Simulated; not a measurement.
# Simulated STM of Nb(110)-(2x2)-Na surface alloy

Aim: Tersoff-Hamann images and vacuum spectra of Nb(110)-(2x2)-Na surface alloy.

Program: an electronic-structure code. Level of theory: plane-wave DFT, PBEsol, built-in PAW, in the first sound run; inputs show where later runs differ. Results are calculated unless marked as measured.

### Step 1. The starting structure

The cell holds 16 atoms: 15 Nb and 1 Na. Cell: a = 5.716 Å, b = 5.716 Å, c = 24.332 Å, α = 90.0°, β = 90.0°, γ = 70.5°. Vacuum lies along c.

### Step 2. Relaxing the slab

The structure is relaxed first, because levels and dipoles at a surface follow the positions of the outer atoms.

File input.yaml:

```yaml
crystal:
  lattice:
    - [5.715767665, 0.0, 0.0]
    - [1.9052558883, 5.3888774341, 0.0]
    - [0.0, 0.0, 24.3323571337]
  atoms:
    - { symbol: Nb, position: [0.0, 0.0, 0.3493290828] }
    - { symbol: Nb, position: [0.0, 0.5, 0.3493290828] }
    - { symbol: Nb, position: [0.5, 0.0, 0.3493290828] }
    - { symbol: Nb, position: [0.5, 0.5, 0.3493290828] }
    - { symbol: Nb, position: [0.25, 0.25, 0.4452282333] }
    - { symbol: Nb, position: [0.25, 0.75, 0.4452282333] }
    - { symbol: Nb, position: [0.75, 0.25, 0.4452282333] }
    - { symbol: Nb, position: [0.75, 0.75, 0.4452282333] }
    - { symbol: Nb, position: [0.0, 0.0, 0.5411273837] }
    - { symbol: Nb, position: [0.0, 0.5, 0.5411273837] }
    - { symbol: Nb, position: [0.5, 0.0, 0.5411273837] }
    - { symbol: Nb, position: [0.5, 0.5, 0.5411273837] }
    - { symbol: Nb, position: [0.25, 0.25, 0.6370265342] }
    - { symbol: Nb, position: [0.25, 0.75, 0.6370265342] }
    - { symbol: Nb, position: [0.75, 0.25, 0.6370265342] }
    - { symbol: Na, position: [0.75, 0.75, 0.6506709172] }
kpoints:
  mp_grid: { grid: [5, 5, 1] }
hamiltonian:
  xc: pbesol
scf:
  occupations: { method: fermi_dirac, width: 0.1 }
  convergence: { dr2_threshold: 1.0e-08 }
efield:
  axis: 3
  dipole_correction: true
  ramp_position: 0.97
  ramp_width: 0.06
relax:
  f_tol: 0.015
  max_steps: 90
  constraints: [{ sites: [0, 1, 2, 3, 4, 5, 6, 7] }]
output:
  write_potential: true
  write_density: true
  volumetric_format: npy
```

Started as:

```console
> dft run input.yaml --threads 4 --pin off --max-ram 12288MiB --backend cpu --events-out ev --progress --plain --runs-dir out
```

Numbers of over 12 decimals in the logs are rounded to 6 here.

What it wrote:

```text
Engine: dft, x86_64-unknown-linux-gnu
Pseudopotentials: kind: paw
Pseudopotential: Nb, paw, valence charge 13, recommended cutoff 420 eV (normal), Nb.paw
Pseudopotential: Na, paw, valence charge 9, recommended cutoff 420 eV (normal), Na.paw
Functional definition: PBEsol
  exchange = pbesol_x
  correlation = pbesol_c
Crystal: 16 atoms, lattice volume = 749.475 Å³
Basis set: ecut = 420 eV, 14665 PW (Γ), exchange–correlation on 80×80×360 points (8 copies of the dense FFT grid, shifted against one another)
Bands: 123, of which v1, the nominal top of the filled ones, is band 102 counted from 1 (101 counted from 0)
Symmetry: 4 space group operations
Space group: Cmm2 (ITA 35), of the structure as read, at distance tolerance 9.1e-5 Å
k-points: 9 of 25
Non-local potential: Nb, projectors of the file, l = 0: 3, l = 1: 2, l = 2: 2, l = 3: 1
Non-local potential: Na, projectors of the file, l = 0: 3, l = 1: 2, l = 2: 1
PAW form: soft (Blöchl's): semilocal exchange-correlation on the pseudo side does not see the compensation charge
PAW frozen core: Nb, regenerated for the run's functional, and the local potential with it (the file was generated under x = pbe(κ = 0.804, μ = 0.219515), c = pbe(β = 0.066725))
PAW frozen core: Na, regenerated for the run's functional, and the local potential with it (the file was generated under x = pbe(κ = 0.804, μ = 0.219515), c = pbe(β = 0.066725))
PAW one-centre angular grid: Nb, 590 points (default); XC on 64 Gauss nodes
PAW one-centre angular grid: Na, 110 points (default); XC on 64 Gauss nodes
Initial density: superposition of atomic densities (neutral atoms: chi_scale 0, normalization atom), corrected by the library's trained network
Initial wavefunctions: pseudopotential atomic-orbital guess
Functional: x = pbesol(κ = 0.804, μ = 0.123457), c = pbesol(β = 0.046)
SCF iter   1: F=—  HF=-68897.407967 eV  |F-HF|=—  |Δ(HF+E_count)|=         —  Δρ=9.52e-3  dr2=1.17e1  ethr=1.77e-3  p=0.052 e·Å  D=1.25e-2 V/Å  ΔV_dip=-0.31 eV  dr2_dipole=3.53e-1  V_vac-E_F(+/−)=4.63/4.93 eV  ⟨swp⟩=9.0  Hψ=5255  notcnv=0
efield: sawtooth ramp at fractional position 0.9700 (set: `efield.ramp_position`, or a place that a band, a saddle search or an elastic batch's reference lends), width 0.0600; the density the first Hamiltonian is built on has a dipole p = 0.052 e·Å; the dipole correction subtracts the counter field D = 1.25e-2 V/Å, which shifts the + side's vacuum level by -0.31 eV against the − side's; the planar-averaged density in the ramp window peaks in size at 8.5e-6 e/Å³
preconditioner: auto → LDOS  [metal: Δε(μ)=0.012 eV  Ē_g=3.097 eV  σ=0.100 eV  W_gap=0.03  n_scr=120 (ndim 8)  ℏωp=11.8 eV  f_vac=0.536  D(μ)=21.06/eV (n_scr^D=136)  β→1.0]
SCF iter   2: F=—  HF=-68897.036198 eV  |F-HF|=—  |Δ(HF+E_count)|=   3.72e-1  Δρ=3.20e-3  dr2=4.34e-1  ethr=1.77e-3  p=0.071 e·Å  D=1.72e-2 V/Å  ΔV_dip=-0.42 eV  dr2_dipole=6.43e-3  V_vac-E_F(+/−)=4.21/4.62 eV  ⟨swp⟩=2.6  Hψ=1562  notcnv=0
SCF iter   3: F=—  HF=-68897.027972 eV  |F-HF|=—  |Δ(HF+E_count)|=   8.23e-3  Δρ=6.34e-4  dr2=1.27e-2  ethr=2.13e-4  p=0.073 e·Å  D=1.76e-2 V/Å  ΔV_dip=-0.43 eV  dr2_dipole=1.49e-4  V_vac-E_F(+/−)=4.23/4.65 eV  ⟨swp⟩=1.9  Hψ=1148  notcnv=0
SCF iter   4: F=—  HF=-68897.028185 eV  |F-HF|=—  |Δ(HF+E_count)|=   2.13e-4  Δρ=1.76e-4  dr2=3.68e-4  ethr=6.20e-6  p=0.075 e·Å  D=1.82e-2 V/Å  ΔV_dip=-0.44 eV  dr2_dipole=3.30e-5  V_vac-E_F(+/−)=4.19/4.63 eV  ⟨swp⟩=2.4  Hψ=1481  notcnv=0
SCF iter   5: F=—  HF=-68897.028283 eV  |F-HF|=—  |Δ(HF+E_count)|=   9.76e-5  Δρ=6.69e-5  dr2=9.67e-5  ethr=1.80e-7  p=0.076 e·Å  D=1.83e-2 V/Å  ΔV_dip=-0.45 eV  dr2_dipole=3.75e-6  V_vac-E_F(+/−)=4.18/4.63 eV  ⟨swp⟩=3.9  Hψ=2426  notcnv=0
SCF iter   6: F=—  HF=-68897.028255 eV  |F-HF|=—  |Δ(HF+E_count)|=   2.72e-5  Δρ=2.51e-5  dr2=1.24e-5  ethr=4.74e-8  p=0.077 e·Å  D=1.85e-2 V/Å  ΔV_dip=-0.45 eV  dr2_dipole=5.22e-7  V_vac-E_F(+/−)=4.18/4.63 eV  ⟨swp⟩=2.0  Hψ=1559  notcnv=0
SCF iter   7: F=—  HF=-68897.028353 eV  |F-HF|=—  |Δ(HF+E_count)|=   9.74e-5  Δρ=7.53e-6  dr2=9.65e-7  ethr=6.09e-9  p=0.077 e·Å  D=1.85e-2 V/Å  ΔV_dip=-0.45 eV  dr2_dipole=7.24e-9  V_vac-E_F(+/−)=4.18/4.63 eV  ⟨swp⟩=2.2  Hψ=1863  notcnv=0
SCF iter   8: F=—  HF=-68897.028353 eV  |F-HF|=—  |Δ(HF+E_count)|=   3.90e-7  Δρ=2.52e-6  dr2=1.06e-7  ethr=4.73e-10  p=0.077 e·Å  D=1.86e-2 V/Å  ΔV_dip=-0.45 eV  dr2_dipole=5.09e-11  V_vac-E_F(+/−)=4.18/4.63 eV  ⟨swp⟩=2.9  Hψ=1927  notcnv=0
SCF iter   9: F=-68897.028353 eV  HF=-68897.028353 eV  |F-HF|=1.28e-8  |Δ(HF+E_count)|=   1.09e-7  Δρ=8.71e-7  dr2=8.76e-9  ethr=4.90e-12  p=0.077 e·Å  D=1.86e-2 V/Å  ΔV_dip=-0.45 eV  dr2_dipole=4.29e-11  V_vac-E_F(+/−)=4.18/4.63 eV  ⟨swp⟩=8.1  Hψ=8037  notcnv=0
SCF 1 converged in 9 iterations: F = -68897.028353 eV  dr2 = 8.76e-9
  greatest PAW one-centre occupation: 0.999 electrons in one spin orbital (limit 2), on the Na atom at site 15 (counted from 0), in its partial waves of l = 0
relax step   1: F+E_penalty+E_count = -68897.02835338 eV  Δ(F+E_penalty+E_count) = +0.000e0 eV  max|allowed force component| = 1.639e0 eV/Å  Δτ_max = 0.0000 Å  (9 SCF iters, accepted)
Initial density: handed on by an earlier stage of this run
Initial wavefunctions: those handed on with the density
iter 1 solved again at ethr=1.03e-3 eV; its pass at ethr=3.10e-3 eV (dr2=2.10e0 eV) is discarded
SCF iter   1: F=—  HF=-68897.916796 eV  |F-HF|=—  |Δ(HF+E_count)|=         —  Δρ=9.17e-3  dr2=2.65e0  ethr=1.03e-3  p=0.077 e·Å  D=1.86e-2 V/Å  ΔV_dip=-0.45 eV  dr2_dipole=1.37e-1  V_vac-E_F(+/−)=4.20/4.66 eV  ⟨swp⟩=1.7  Hψ=3588  notcnv=0
efield: sawtooth ramp at fractional position 0.9700 (set: `efield.ramp_position`, or a place that a band, a saddle search or an elastic batch's reference lends), width 0.0600; the density the first Hamiltonian is built on has a dipole p = 0.077 e·Å; the dipole correction subtracts the counter field D = 1.86e-2 V/Å, which shifts the + side's vacuum level by -0.45 eV against the − side's; the planar-averaged density in the ramp window peaks in size at 3.4e-6 e/Å³
preconditioner: auto → LDOS  [metal: Δε(μ)=0.026 eV  Ē_g=3.126 eV  σ=0.100 eV  W_gap=0.06  n_scr=120 (ndim 8)  ℏωp=11.8 eV  f_vac=0.541  D(μ)=21.18/eV (n_scr^D=136)  β→1.0]
SCF iter   2: F=—  HF=-68897.758722 eV  |F-HF|=—  |Δ(HF+E_count)|=   1.58e-1  Δρ=4.02e-3  dr2=3.45e-1  ethr=1.03e-3  p=0.119 e·Å  D=2.88e-2 V/Å  ΔV_dip=-0.70 eV  dr2_dipole=8.31e-3  V_vac-E_F(+/−)=3.92/4.62 eV  ⟨swp⟩=4.0  Hψ=1863  notcnv=0  defer=2
[...]
relax step   6: F+E_penalty+E_count = -68898.25311238 eV  Δ(F+E_penalty+E_count) = -2.608e-2 eV  max|allowed force component| = 7.994e-2 eV/Å  Δτ_max = 0.1951 Å  (9 SCF iters, accepted)
[...]
relax step   7: F+E_penalty+E_count = -68898.25569566 eV  Δ(F+E_penalty+E_count) = -2.583e-3 eV  max|allowed force component| = 3.521e-2 eV/Å  Δτ_max = 0.0649 Å  (8 SCF iters, accepted)
SCF iter   1: F=—  HF=-68898.255904 eV  |F-HF|=—  |Δ(HF+E_count)|=         —  Δρ=1.78e-4  dr2=5.92e-4  ethr=1.23e-6  p=0.244 e·Å  D=5.89e-2 V/Å  ΔV_dip=-1.43 eV  dr2_dipole=2.24e-6  V_vac-E_F(+/−)=3.21/4.64 eV  ⟨swp⟩=2.1  Hψ=1727  notcnv=0
efield: sawtooth ramp at fractional position 0.9700 (set: `efield.ramp_position`, or a place that a band, a saddle search or an elastic batch's reference lends), width 0.0600; the density the first Hamiltonian is built on has a dipole p = 0.244 e·Å; the dipole correction subtracts the counter field D = 5.89e-2 V/Å, which shifts the + side's vacuum level by -1.43 eV against the − side's; the planar-averaged density in the ramp window peaks in size at 2.4e-6 e/Å³
preconditioner: auto → LDOS  [metal: Δε(μ)=0.042 eV  Ē_g=3.133 eV  σ=0.100 eV  W_gap=0.10  n_scr=120 (ndim 8)  ℏωp=11.8 eV  f_vac=0.536  D(μ)=20.76/eV (n_scr^D=124)  β→1.0]
SCF iter   2: F=—  HF=-68898.255839 eV  |F-HF|=—  |Δ(HF+E_count)|=   6.58e-5  Δρ=7.24e-5  dr2=8.25e-5  ethr=2.90e-7  p=0.244 e·Å  D=5.89e-2 V/Å  ΔV_dip=-1.43 eV  dr2_dipole=1.01e-9  V_vac-E_F(+/−)=3.21/4.64 eV  ⟨swp⟩=2.1  Hψ=1635  notcnv=0
SCF iter   3: F=—  HF=-68898.255822 eV  |F-HF|=—  |Δ(HF+E_count)|=   1.64e-5  Δρ=3.62e-5  dr2=3.13e-5  ethr=4.04e-8  p=0.244 e·Å  D=5.89e-2 V/Å  ΔV_dip=-1.43 eV  dr2_dipole=7.23e-7  V_vac-E_F(+/−)=3.21/4.64 eV  ⟨swp⟩=3.0  Hψ=2138  notcnv=0
SCF iter   4: F=—  HF=-68898.255814 eV  |F-HF|=—  |Δ(HF+E_count)|=   7.83e-6  Δρ=1.25e-5  dr2=3.70e-6  ethr=1.53e-8  p=0.244 e·Å  D=5.88e-2 V/Å  ΔV_dip=-1.43 eV  dr2_dipole=6.35e-8  V_vac-E_F(+/−)=3.21/4.64 eV  ⟨swp⟩=2.0  Hψ=1612  notcnv=0
SCF iter   5: F=—  HF=-68898.255918 eV  |F-HF|=—  |Δ(HF+E_count)|=   1.04e-4  Δρ=2.95e-6  dr2=2.47e-7  ethr=1.81e-9  p=0.244 e·Å  D=5.88e-2 V/Å  ΔV_dip=-1.43 eV  dr2_dipole=3.85e-9  V_vac-E_F(+/−)=3.21/4.64 eV  ⟨swp⟩=2.0  Hψ=1519  notcnv=0
SCF iter   6: F=—  HF=-68898.255918 eV  |F-HF|=—  |Δ(HF+E_count)|=   6.43e-9  Δρ=7.86e-7  dr2=1.57e-8  ethr=1.21e-10  p=0.244 e·Å  D=5.88e-2 V/Å  ΔV_dip=-1.43 eV  dr2_dipole=2.86e-11  V_vac-E_F(+/−)=3.21/4.64 eV  ⟨swp⟩=2.0  Hψ=1674  notcnv=0
SCF iter   7: F=-68898.255918 eV  HF=-68898.255918 eV  |F-HF|=0.00e0  |Δ(HF+E_count)|=   2.78e-9  Δρ=2.13e-7  dr2=7.03e-10  ethr=4.90e-12  p=0.244 e·Å  D=5.88e-2 V/Å  ΔV_dip=-1.43 eV  dr2_dipole=2.35e-11  V_vac-E_F(+/−)=3.21/4.64 eV  ⟨swp⟩=10.0  Hψ=7449  notcnv=0
SCF 8 converged in 7 iterations: F = -68898.255918 eV  dr2 = 7.03e-10
relax step   8: F+E_penalty+E_count = -68898.25591787 eV  Δ(F+E_penalty+E_count) = -2.222e-4 eV  max|allowed force component| = 2.200e-3 eV/Å  Δτ_max = 0.0040 Å  (7 SCF iters, accepted)
NSCF: frozen V_eff on 9 k-points
the band table was solved once a step of the walk had ended and its energy, with any forces and stress, was formed, with the checks that follow a solve (4935 applications of the Hamiltonian). They found nothing against the state; the energy, forces and stress were not computed again (output.eigenvalues in the input reference)
WARN: The output density's exchange-correlation potential varies sharply where the density is thin. Do not read a vacuum level from v_tot or v_xc, or from such a field of the output density. On a cell that repeats whose density bears no net charge and no dipole along the vacuum's axis use v_es (v_loc + v_h of the components); under efield.dipole_correction with no amplitude use v_es + v_field, which holds any externa [...]
SCF converged after 7 iterations
Free energy (F): -68898.255918 eV
Harris-Foulkes:  -68898.255918 eV  (|F-HF|=0.00e0)
Internal energy: -68897.579628 eV  (E = F + TS)
E sigma→0 (E₀):  -68897.917773 eV
Entropy (-TS):   -0.676290 eV (-42.268 meV/atom)
Fermi energy:    4.219849 eV
Dipole field:    D = 0.058835 V/Å  (p = 0.243687 e·Å, saw-weighted, corrected)
Work function:   Φ+ = 3.2077 eV   Φ− = 4.6393 eV
Levels:          The Fermi level and band energies are counted from a zero that moves with the ramp; work functions are not
--- Per-component energies (eV) ---
  E_band       = -3881.891357
  E_kinetic    = 6032.071604
  E_local      = -206533.892014  (includes V_loc(G=0)·N_el)
  E_nonlocal   = 1951.217612
  E_hartree    = 99780.867828
  E_xc         = -2642.437489
  E_vxc        = -3219.850537  (∫ρ·V_xc dr)
  E_paw        = -45522.690602  (= ΣΔE_a)
  E_vpaw       = -1676.092134  (= ΣTr[D̂ρ^β])
  E_aug_tail   = 0.000067  (compensation charges beyond the density's cutoff)
  E_efield     = 0.007169  (sawtooth field / dipole correction)
  E_vefield    = 2.915398  (∫n·V_field dr)
  E_ewald      = 78034.390869
  E_core_change = 2.885328  (= ΣΔE_core)
  E_smearing   = -0.676290  (= −TS)
  E_closure    = -0.000000  (closes the sum)
  Σ components = -68898.255918   (vs F -68898.255918, Δ=0.00e0)
--- Forces (eV/Å), atoms counted from 1 ---
  atom   1  Nb    -0.01972395    -0.01394694     0.60927647
  atom   2  Nb     0.01637057    -0.02315148     0.65272345
  atom   3  Nb    -0.01637057     0.02315148     0.65272345
  atom   4  Nb     0.01972395     0.01394694     0.60927647
  atom   5  Nb    -0.00000000     0.00000000    -0.84862952
  atom   6  Nb    -0.00000000     0.00000000    -0.63459995
  atom   7  Nb    -0.00000000    -0.00000000    -0.63459995
  atom   8  Nb    -0.00000000    -0.00000000    -0.40396561
  atom   9  Nb     0.00063313     0.00044769    -0.00035699
  atom  10  Nb    -0.00063613     0.00089963    -0.00160476
  atom  11  Nb     0.00063613    -0.00089963    -0.00160476
  atom  12  Nb    -0.00063313    -0.00044769    -0.00035699
  atom  13  Nb     0.00000000     0.00000000     0.00220048
  atom  14  Nb    -0.00000000    -0.00000000    -0.00010689
  atom  15  Nb     0.00000000     0.00000000    -0.00010689
  atom  16  Na    -0.00000000     0.00000000    -0.00026046
  max |Σ_I F_I| component: 7.55e-6 eV/Å
--- Band table (eV; the first three rows and the last of 9) ---
  k-point 0: bands = [... 98 lower, 4.3071, 4.3381, 4.4443, 4.5449, 4.8411, 5.1707, 5.4159, 5.5839, ... 17 higher]
  k-point 1: bands = [... 98 lower, 4.0802, 4.1264, 4.2679, 4.3765, 4.5935, 4.9586, 5.0140, 5.1562, ... 17 higher]
  k-point 2: bands = [... 98 lower, 3.8485, 3.9674, 3.9801, 4.0664, 4.1233, 4.2242, 4.2452, 4.4044, ... 17 higher]
  k-point 8: bands = [... 98 lower, 3.7771, 3.8953, 3.9339, 4.0317, 4.0332, 4.3066, 4.3612, 4.5329, ... 17 higher]
--- Relaxed structure (8 steps of the walk, 8 accepted, 0 SCFs on fresh bases) ---
  F+E_penalty+E_count = -68898.25591787 eV   max|allowed force component| = 2.200e-3 eV/Å
  atoms:
    - { symbol: Nb, position: [0.0, 0.0, 0.3493290828] }
    - { symbol: Nb, position: [-2.7755575615628914e-17, 0.500000, 0.3493290828] }
    - { symbol: Nb, position: [0.500000, 0.0, 0.3493290828] }
    - { symbol: Nb, position: [0.5, 0.5, 0.3493290828] }
    - { symbol: Nb, position: [0.25, 0.25, 0.4452282333] }
    - { symbol: Nb, position: [0.25, 0.75, 0.4452282333] }
    - { symbol: Nb, position: [0.75, 0.250000, 0.4452282333] }
    - { symbol: Nb, position: [0.750000, 0.75, 0.4452282333] }
    - { symbol: Nb, position: [0.00293299, 0.00293299, 0.537214] }
    - { symbol: Nb, position: [-0.000680532, 0.500681, 0.543385] }
    - { symbol: Nb, position: [0.500681, -0.000680532, 0.543385] }
    - { symbol: Nb, position: [0.497067, 0.497067, 0.537214] }
    - { symbol: Nb, position: [0.25, 0.25, 0.629859] }
    - { symbol: Nb, position: [0.25, 0.75, 0.621949] }
    - { symbol: Nb, position: [0.75, 0.250000, 0.621949] }
    - { symbol: Na, position: [0.750000, 0.75, 0.689129] }
```

Elapsed: 1.9 min, on 4 threads of Intel Xeon Platinum 8488C (Sapphire Rapids), shared host; peak memory 2.2 GiB.

Relaxation path:

```csv
step,energy less that of the first step (eV),largest force component (eV/Å)
1,0.0000,1.6395
2,-0.6822,0.8316
3,-1.0028,0.6226
4,-1.1356,0.4052
5,-1.1987,0.2069
6,-1.2248,0.0799
7,-1.2273,0.0352
8,-1.2276,0.0022
```

Forces are held to the 4 operations that the run works with; a distortion that breaks them can't arise in this run.

The atoms that moved most (Å):

```csv
atom,dx,dy,dz,length
Na16,0.000,0.000,0.936,0.936
Nb14,0.000,0.000,-0.367,0.367
Nb15,0.000,0.000,-0.367,0.367
Nb13,0.000,0.000,-0.174,0.174
Nb9,0.022,0.016,-0.095,0.099
Nb12,-0.022,-0.016,-0.095,0.099
Nb10,-0.003,0.004,0.055,0.055
Nb11,0.003,-0.004,0.055,0.055
```

This step gave:

| Item | Value |
| --- | --- |
| energy at zero smearing | -68897.9178 eV |
| work function, upper face | 3.208 eV |
| work function, lower face | 4.639 eV |
| dipole along the normal | 0.2437 e·Å |
| step between the vacuum levels | -1.432 eV |

The relaxation took 8 steps and lowered the energy by 1.2 eV; the largest force on the free atoms ends at 0.0022 eV/Å.

The work function of the upper face is 3.21 eV.

(Part 1 of 4 ends here.)

[Logs are printed without paths, hosts, clocks, repeated set-up lines and the standing remarks that a program may print on its own settings, such as how far it seeks lower states.]

[Hosts, paths, dates, database ids (printed as entryN), source tags and the programs' standing remarks are cut or masked in the printed files.]
